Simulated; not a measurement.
Some values are withheld and marked by numbers in brackets.

### Mg2BeN2 (built on the sites of a database entry of BaMg2Sb2): phonons and vibrational spectra

Symmetry: P-3m1, No. 164, trigonal system. The conventional cell has a = 3.358 Å, b = 3.358 Å, c = 5.088 Å, α = 90.00°, β = 90.00°, γ = 120.00°. Be has 6 N at 2.23 Å nearest. Nearest to Mg lie 4 N at 2.00 to 2.40 Å. N has 4 Mg at 2.00 to 2.40 Å and 3 Be at 2.23 Å nearest. Farther neighbours and most contacts between anions are not listed.

```xyz
5
Lattice="3.3580 0.0000 0.0000 -1.6790 2.9081 0.0000 0.0000 0.0000 5.0876" Properties=species:S:1:pos:R:3 pbc="T T T"
Be    0.0000    0.0000    0.0000
Mg    0.0000    1.9388    3.4977
Mg    1.6790    0.9694    1.5899
N     0.0000    1.9388    1.1007
N     1.6790    0.9694    3.9868
```

| Property | Result |
| --- | --- |
| method | DFT PBEsol, scalar-relativistic, plane waves, PAW |
| program | unnamed code |
| settings of one run | cutoff 420 eV, 9×9×6 k-mesh, 3×3×2 q-mesh, fixed occupations |
| cost | 5 runs, 6.1 min in all on 8 threads of Arm Neoverse V2, shared host (the runs of this entry) |
| notes | The structure was built from a prototype and need not be the compound’s stable phase. The program’s warnings: phonon interpolation lacks quadrupole term and vibrations at or below zero. The program warns that the interpolation holds no quadrupole term, so branches close to Γ can be off in this crystal. The starting cell was built on a prototype and not taken from a measurement, so the phase need not exist. With the field response the log warns that the k mesh is coarse for the force constants too, so the frequencies may not be converged. These are harmonic frequencies at zero temperature: anharmonic shifts, linewidths and thermal expansion are left out. |
| space group after relaxation (within 0.01 Å) | P-3m1 |
| volume per atom | 9.94 Å³ |
| gap on the k-mesh | 1.36 eV |
| highest optical mode at the zone centre (no LO-TO term) | [1] |
| top of the zone-centre spectrum with the field | 754 cm⁻¹ |
| lowest optical zone-centre mode | -213 cm⁻¹ |
| mean high-frequency dielectric constant | 6.50 |
| largest Born charge (third of the trace) | -2.93 e |
| lowest mode on the q mesh (acoustic modes at Γ apart) | -347 cm⁻¹ |
| highest frequency on the path or at a solved wavevector | 754 cm⁻¹ |
| imaginary modes on the 3×3×2 q mesh | yes |

Q: Give the missing entries.

[1] highest optical mode at the zone centre (no LO-TO term) (Mg2BeN2 (built on the sites of a database entry of BaMg2Sb2)): 606 cm⁻¹. Without the field, the optical modes at Γ span -213 to 606 cm⁻¹ (negative means imaginary).

[Logs are printed without paths, hosts, clocks, repeated set-up lines and the standing remarks that a program may print on its own settings, such as how far it seeks lower states.]

[Hosts, paths, dates, database ids (printed as entryN), source tags and the programs' standing remarks are cut or masked in the printed files.]
